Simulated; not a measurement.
# How fast states decay through TeSeO6

Aim: relax a made-up compound, TeSeO6, and see how good a tunnel barrier it would be. It is built by putting Se for part of the Te in the TeO3 structure of space group C2/m, with the volume rescaled by atomic radii. The parent structure comes from the Materials Project.

Program: an electronic-structure code. Level of theory: PBEsol DFT, plane waves, PAW files, in the first sound run; inputs show where later runs differ. Results are calculated unless marked as measured.

This is a report of a sequence of runs, with most program output left out.

The structure was built from a prototype and need not be the compound's stable phase.

## Step 1: Set-up

Symmetry: C2, No. 5, monoclinic system. The conventional cell has a = 5.070 Å, b = 8.776 Å, c = 4.976 Å, α = 90.00°, β = 108.83°, γ = 90.00°. Nearest to Te lie 6 O at 1.91 Å and 3 Se at 2.92 to 2.93 Å. Nearest to Se lie 6 O at 1.91 Å and 3 Te at 2.92 to 2.93 Å. Nearest to O lie 1 Te at 1.91 Å and 1 Se at 1.91 Å. Nearest to O lie 1 Se at 1.91 Å and 1 Te at 1.91 Å. Nearest to O lie 1 Se at 1.91 Å and 1 Te at 1.91 Å. It derives from TeO3. Se for part of the Te in the TeO3 structure of space group C2/m. Farther neighbours and most contacts between anions are not listed.

## Step 2: Relaxing the new crystal

The substituted atoms don't fit the parent's cell, so cell and atoms relax together. A small smearing keeps the run stable in case the gap closes on the way.

Input file input.yaml:

```yaml
crystal:
  lattice:
    - [2.5347953035, -4.3880010638, 0.0]
    - [2.5347953035, 4.3880010638, 0.0]
    - [-1.606444348, 0.0, 4.7095579338]
  atoms:
    - { symbol: Te, position: [0.16645115, 0.83354885, 0.0] }
    - { symbol: Se, position: [0.83354885, 0.16645115, 0.0] }
    - { symbol: O, position: [0.05030492, 0.42909057, 0.77584283] }
    - { symbol: O, position: [0.19125752, 0.19125752, 0.2256384] }
    - { symbol: O, position: [0.94969508, 0.57090943, 0.22415717] }
    - { symbol: O, position: [0.42909057, 0.05030492, 0.77584283] }
    - { symbol: O, position: [0.57090943, 0.94969508, 0.22415717] }
    - { symbol: O, position: [0.80874248, 0.80874248, 0.7743616] }
kpoints:
  mp_grid: { grid: [6, 6, 6] }
scf:
  occupations: { method: gaussian, width: 0.03 }
hamiltonian:
  xc: pbesol
output:
  forces: true
  stress: true
relax:
  f_tol: 0.02
  max_steps: 60
  cell: {}
```

Launch:

```sh
> dft run input.yaml --threads 2 --pin off --max-ram 4096MiB --backend cpu --events-out ev --progress --plain --runs-dir out
```

It took 5.8 min on 2 threads of Arm Neoverse V2, shared host; peak memory 0.54 GiB; 11 min of CPU time.

Step by step (22 of 27):

```
step  energy less that of the first step (eV)  largest force component (eV/Å)  pressure (GPa)  volume (Å³)
   1                                   0.0000                          2.0367           -0.19       104.77
   2                                  -0.4619                          0.7977           -1.41       104.27
   3                                  -0.5964                          0.0599           -0.81       107.51
   5                                  -0.6077                          0.0059           -0.01       105.87
  6*                                  -0.6227                          0.0066            0.18       105.87
   7                                  -0.6202                          0.0105            0.17       107.40
   8                                  -0.6141                          0.0065            0.03       108.75
 10*                                  -0.6322                          0.0022            0.08       108.82
  11                                  -0.6290                          0.0012            0.06       109.81
  12                                  -0.6249                          0.0037            0.01       110.69
 13*                                  -0.6350                          0.0036            0.05       110.69
  15                                  -0.6301                          0.0215            0.06       111.85
  16                                  -0.6301                          0.0025            0.01       111.87
 17*                                  -0.6363                          0.0024            0.03       111.87
  18                                  -0.6336                          0.0014            0.01       112.51
 20*                                  -0.6368                          0.0010            0.02       112.78
  21                                  -0.6343                          0.0034            0.01       113.37
 22*                                  -0.6372                          0.0034            0.02       113.37
  23                                  -0.6351                          0.0052           -0.02       113.85
  25                                  -0.6366                          0.0010            0.00       114.00
  26                                  -0.6358                          0.0048           -0.01       114.19
 27*                                  -0.6373                          0.0047            0.00       114.19
```

Relaxation steps marked * repeat the geometry before them on a plane-wave basis chosen anew for their cell, so energy and pressure can jump there. Other such steps can lie between the rows shown. Relaxation step 15 was tried and not accepted.

Forces are held to the 2 operations that the run works with; a distortion that breaks them can't arise in this run.

| cell as run | before | after | change |
| --- | --- | --- | --- |
| a (Å) | 5.068 | 4.987 | -1.6 % |
| b (Å) | 5.068 | 4.987 | -1.6 % |
| c (Å) | 4.976 | 5.569 | +11.9 % |
| α (°) | 99.29 | 98.81 | -0.5 % |
| β (°) | 99.29 | 98.81 | -0.5 % |
| γ (°) | 119.97 | 119.99 | +0.0 % |
| volume (Å³/atom) | 13.10 | 14.27 | +9.0 % |

The atoms that moved most (Å, as changes of fractional coordinates times the final cell):

```csv
atom,dx,dy,dz,length
O7,0.099,-0.052,-0.127,0.169
O3,-0.099,-0.052,0.127,0.169
O4,0.043,0.088,-0.133,0.165
O8,-0.043,0.088,0.133,0.165
O6,0.054,-0.036,0.123,0.139
O5,-0.054,-0.036,-0.123,0.139
```

The relaxed structure:

```cif
data_structure
_symmetry_space_group_name_H-M 'P 1'
_symmetry_Int_Tables_number 1
_cell_length_a 4.9868
_cell_length_b 4.9868
_cell_length_c 5.5694
_cell_angle_alpha 98.809
_cell_angle_beta 98.809
_cell_angle_gamma 119.995
_cell_volume 114.19
loop_
_atom_site_label
_atom_site_type_symbol
_atom_site_fract_x
_atom_site_fract_y
_atom_site_fract_z
_atom_site_occupancy
Te1 Te 0.16662 0.83338 0.00000 1
Se2 Se 0.83342 0.16658 0.00000 1
O3 O 0.04424 0.41107 0.79958 1
O4 O 0.18148 0.20182 0.20069 1
O5 O 0.93547 0.54834 0.20085 1
O6 O 0.45166 0.06453 0.79915 1
O7 O 0.58893 0.95576 0.20042 1
O8 O 0.79818 0.81852 0.79931 1
```

This step gave:

- free energy: -15680.6412 eV
- Fermi energy: 4.719 eV
- pressure: 0.004936 GPa

The largest force component on a free atom ends at 0.0047 eV/Å.

## Step 3: Band edges

The energy window and the wavevectors of the next steps follow from the band edges, so these are searched first, off the mesh as well.

Input file input.yaml:

```yaml
crystal:
  lattice:
    - [2.4934057757, -4.3185770974, -0.0314551796]
    - [2.4934057757, 4.3185770974, -0.0314551796]
    - [-1.6386560289, 0.0, 5.3228754868]
  atoms:
    - { symbol: Te, position: [0.1666168805, 0.8333831195, 0.0] }
    - { symbol: Se, position: [0.8334207757, 0.1665792243, 0.0] }
    - { symbol: O, position: [0.0442403315, 0.4110676903, 0.7995818768] }
    - { symbol: O, position: [0.1814830811, 0.2018202848, 0.2006896965] }
    - { symbol: O, position: [0.935465824, 0.5483389176, 0.2008534038] }
    - { symbol: O, position: [0.4516610824, 0.064534176, 0.7991465962] }
    - { symbol: O, position: [0.5889323097, 0.9557596685, 0.2004181232] }
    - { symbol: O, position: [0.7981797152, 0.8185169189, 0.7993103035] }
kpoints:
  mp_grid: { grid: [6, 6, 6] }
  band_path: { path: [VBM, CBM], npoints: 30 }
scf:
  occupations: { method: fixed }
hamiltonian:
  xc: pbesol
output:
  eigenvalues: true
  write_potential: true
  write_density: true
  volumetric_format: npy
```

It took 63 s on 2 threads; peak memory 0.49 GiB.

This step gave:

```yaml
free_energy: -15680.6413 eV
fermi_energy: 3.542 eV
gap_on_the_k_mesh: 2.353 eV
gap_on_path: 2.351 eV, by band count; negative where bands overlap
direct_gap_on_path: 2.550 eV
edge_places_on_path: 0, 1.101 1/A along the path
```

Electronic bands along the path, in eV, zero at the Fermi level (highest filled level under fixed occupations); v1 is the highest filled band, c1 the lowest empty one:

```
  point     v4     v3     v2     v1    c1    c2    c3    c4
    VBM  -0.56  -0.23  -0.16   0.00  3.64  4.12  6.62  7.15
halfway  -0.53  -0.41  -0.17  -0.11  3.34  4.28  6.55  8.06
    CBM  -0.60  -0.51  -0.23  -0.20  2.35  4.22  6.19  8.31
```

The searched edges give 2.35 eV, against 2.35 eV on the mesh.

## Step 4: Complex bands, plane (001), k-mesh 6×6×4

This step: PBEsol DFT, plane waves, PAW files; complex bands by layer matching along the plane's normal.

The same crystal is laid in a cell whose first two vectors span the (001) plane (indices of the standard conventional cell, whose axes can be ordered otherwise than in the bulk input). At fixed energy and wavevector in the plane the solver finds all kz, real and complex. A few wavevectors are listed, (0, 0), (0.3542, 0.3542) and (0.5, 0) in units of the plane's reciprocal vectors; the slowest state needn't be among them.

Changes to input.yaml since step 3:

```diff
@@ -2,5 +2,5 @@
   lattice:
-    - [2.4934057757, -4.3185770974, -0.0314551796]
-    - [2.4934057757, 4.3185770974, -0.0314551796]
-    - [-1.6386560289, 0.0, 5.3228754868]
+    - [4.986799569, 0.0, 0.0]
+    - [-2.492990982, 4.318931106, 0.0]
+    - [-0.852905025, -1.477113386, 5.301781408]
   atoms:
@@ -15,4 +15,3 @@
 kpoints:
-  mp_grid: { grid: [6, 6, 6] }
-  band_path: { path: [VBM, CBM], npoints: 30 }
+  mp_grid: { grid: [6, 6, 4] }
 scf:
@@ -23,4 +22,6 @@
   eigenvalues: true
-  write_potential: true
-  write_density: true
-  volumetric_format: npy
+  transmission:
+    leads: [[0, 0]]
+    kpoints: [[0.0, 0.0], [0.3542, 0.3542], [0.5, 0.0]]
+    e_range: [-1.0, 3.35]
+    de: 0.07
```

Run time: 42 s. Hardware: 2 threads; peak memory 0.63 GiB.

This step gave:

```
Fermi energy                                              : 3.535 eV
gap on the k-mesh                                         : 2.360 eV
level to which the leads are filled                       : 1.180 eV from the Fermi level
decay constant at the filling level, zone centre          : 0.3806 Å⁻¹
decay constant at the filling level, slowest listed point : 0.3806 Å⁻¹
```

K parallel (0, 0); values up to 1.5 1/Å, a degenerate pair printed once or twice; energies at which all values exceed this have no row. The Im kz of the slowest decaying states by energy, zero at the highest filled level on the SCF mesh:

```
energy (eV)  decay 1 (Å⁻¹)  decay 2 (Å⁻¹)  decay 3 (Å⁻¹)  decay 4 (Å⁻¹)
      -1.00          0.464          0.537          0.647          0.749
      -0.79          0.387          0.441          0.456          0.534
      -0.58          0.173          0.212          0.489          0.529
      -0.37          0.198          0.473          0.482          0.528
      -0.16          0.261          0.265          0.293          0.572
      -0.02          0.308          0.495          0.554          0.610
       0.12          0.331          0.576          0.637          0.660
       0.33          0.356          0.646          0.663          0.725
       0.54          0.372          0.682          0.690          0.770
       0.75          0.381          0.694          0.721          0.805
       0.96          0.384          0.704          0.745          0.834
       1.17          0.381          0.710          0.763          0.858
       1.38          0.370          0.714          0.778          0.878
       1.59          0.352          0.716          0.789          0.895
       1.80          0.322          0.716          0.798          0.910
       2.01          0.275          0.715          0.806          0.924
       2.22          0.189          0.711          0.811          0.935
       2.50          0.704          0.816          0.948           1.06
       2.71          0.696          0.818          0.956           1.12
       2.92          0.217          0.685          0.819          0.962
       3.13          0.329          0.671          0.818          0.968
       3.34          0.401          0.654          0.816          0.971
```

K parallel (0.3542, 0.3542); values up to 1.5 1/Å, a degenerate pair printed once or twice; energies at which all values exceed this have no row. The Im kz of the slowest decaying states by energy, zero at the highest filled level on the SCF mesh:

```
energy (eV)  decay 1 (Å⁻¹)  decay 2 (Å⁻¹)  decay 3 (Å⁻¹)  decay 4 (Å⁻¹)
      -1.00         0.0643          0.200          0.611          0.676
      -0.79          0.259          0.265          0.556          0.661
      -0.58         0.0275          0.358          0.520          0.556
      -0.37          0.222          0.251          0.435          0.503
      -0.16          0.253          0.363          0.372          0.477
      -0.02          0.353          0.408          0.604          0.607
       0.12          0.331          0.429          0.447          0.666
       0.33          0.462          0.490          0.496          0.709
       0.54          0.525          0.531          0.531          0.738
       0.75          0.558          0.562          0.567          0.761
       0.96          0.580          0.587          0.597          0.779
       1.17          0.597          0.607          0.621          0.792
       1.38          0.610          0.623          0.640          0.802
       1.59          0.621          0.636          0.655          0.809
       1.80          0.629          0.647          0.667          0.812
       2.01          0.635          0.655          0.677          0.813
       2.22          0.639          0.662          0.686          0.811
       2.50          0.640          0.668          0.694          0.804
       2.71          0.637          0.671          0.698          0.794
       2.92          0.632          0.672          0.701          0.779
       3.13          0.621          0.671          0.703          0.758
       3.34          0.601          0.669          0.702          0.704
```

K parallel (0.5, 0); values up to 1.5 1/Å, a degenerate pair printed once or twice; energies at which all values exceed this have no row. Table of Im kz of the slowest decaying states by energy, zero at the highest filled level on the SCF mesh:

| energy (eV) | decay 1 (Å⁻¹) | decay 2 (Å⁻¹) | decay 3 (Å⁻¹) | decay 4 (Å⁻¹) |
| --- | --- | --- | --- | --- |
| -1.00 | 0.116 | 0.398 | 0.414 | 0.688 |
| -0.86 | 0.180 | 0.182 | 0.332 | 0.681 |
| -0.65 | 0.125 | 0.231 | 0.596 | 0.713 |
| -0.51 | 0.229 | 0.298 | 0.398 | 0.734 |
| -0.30 | 0.349 | 0.427 | 0.802 | 0.980 |
| -0.16 | 0.103 | 0.137 | 0.218 | 0.462 |
| -0.02 | 0.310 | 0.322 | 0.470 | 0.617 |
| 0.05 | 0.364 | 0.391 | 0.511 | 0.714 |
| 0.19 | 0.426 | 0.468 | 0.584 | 0.833 |
| 0.40 | 0.489 | 0.534 | 0.664 | 0.907 |
| 0.54 | 0.520 | 0.565 | 0.707 | 0.904 |
| 0.75 | 0.557 | 0.602 | 0.760 | 0.889 |
| 0.89 | 0.577 | 0.622 | 0.788 | 0.885 |
| 1.10 | 0.602 | 0.646 | 0.813 | 0.903 |
| 1.24 | 0.616 | 0.660 | 0.816 | 0.927 |
| 1.45 | 0.635 | 0.677 | 0.809 | 0.937 |
| 1.59 | 0.645 | 0.686 | 0.802 | 0.944 |
| 1.80 | 0.659 | 0.698 | 0.789 | 0.952 |
| 1.94 | 0.667 | 0.704 | 0.778 | 0.957 |
| 2.15 | 0.679 | 0.711 | 0.759 | 0.963 |
| 2.29 | 0.687 | 0.714 | 0.743 | 0.966 |
| 2.50 | 0.707 | 0.716 | 0.968 | 1.12 |
| 2.64 | 0.700 | 0.716 | 0.969 | 1.13 |
| 2.85 | 0.687 | 0.712 | 0.968 | 1.14 |
| 2.99 | 0.675 | 0.706 | 0.967 | 1.14 |
| 3.20 | 0.633 | 0.668 | 0.692 | 0.963 |
| 3.34 | 0.575 | 0.676 | 0.677 | 0.959 |

At the listed wavevectors the last open channel is at -0.02 eV and the next at +2.36 eV on the grid. At +1.17 eV, the grid energy nearest the filling level (the middle of the gap on the SCF mesh), the slowest state at the listed wavevectors decays with κ = 0.381 Å⁻¹, its amplitude falling by e over 2.6 Å. Through 1 nm of this crystal that state's transmission falls by exp(−2 × 0.381 Å⁻¹ × 10 Å) = 4.9e-4.

## Step 5: Decay over the two-dimensional zone

The listed points could miss the slowest state, so one energy near mid-gap is solved on a mesh of 10×10.

Changes to input.yaml since step 4:

```diff
@@ -22,6 +22,2 @@
   eigenvalues: true
-  transmission:
-    leads: [[0, 0]]
-    kpoints: [[0.0, 0.0], [0.3542, 0.3542], [0.5, 0.0]]
-    e_range: [-1.0, 3.35]
-    de: 0.07
+  transmission: { leads: [[0, 0]], kmesh: [10, 10], e_range: [1.18, 1.19], de: 0.05 }
```

Wall time 62 s (2 threads); peak memory 0.66 GiB; 2 min of CPU time.

This step gave:

- least decay constant on the mesh: 0.3802 Å⁻¹

Slowest decay constant (1/Å; 0 where a channel is open) over k1 and k2. At 1.1800 eV from the Fermi level.

Values, 10 rows by 10 columns:
```
0.588 0.581 0.552 0.546 0.562 0.591 0.610 0.610 0.598 0.588
0.578 0.552 0.519 0.498 0.502 0.526 0.558 0.584 0.600 0.598
0.590 0.546 0.498 0.461 0.446 0.464 0.503 0.546 0.584 0.610
0.615 0.562 0.502 0.446 0.407 0.407 0.448 0.503 0.558 0.610
0.611 0.591 0.526 0.464 0.407 0.380 0.407 0.464 0.526 0.591
0.615 0.610 0.558 0.503 0.448 0.407 0.407 0.446 0.502 0.562
0.590 0.610 0.584 0.546 0.503 0.464 0.446 0.461 0.498 0.546
0.578 0.598 0.600 0.584 0.558 0.526 0.502 0.498 0.519 0.552
0.588 0.588 0.598 0.610 0.610 0.591 0.562 0.546 0.552 0.581
0.621 0.588 0.578 0.590 0.615 0.611 0.615 0.590 0.578 0.588
```
Columns: k1 (b1) from -0.5 to 0.4; rows upwards: k2 (b2) from -0.5 to 0.4.

The least value on the mesh is 0.380 Å⁻¹ at +1.18 eV. At that energy the listed points give about 0.380 Å⁻¹ by interpolation, so the mesh holds no clearly slower state.

(Continued in part 2 of 2.)

[Logs are printed without paths, hosts, clocks, repeated set-up lines and the standing remarks that a program may print on its own settings, such as how far it seeks lower states.]

[Hosts, paths, dates, database ids (printed as entryN), source tags and the programs' standing remarks are cut or masked in the printed files.]
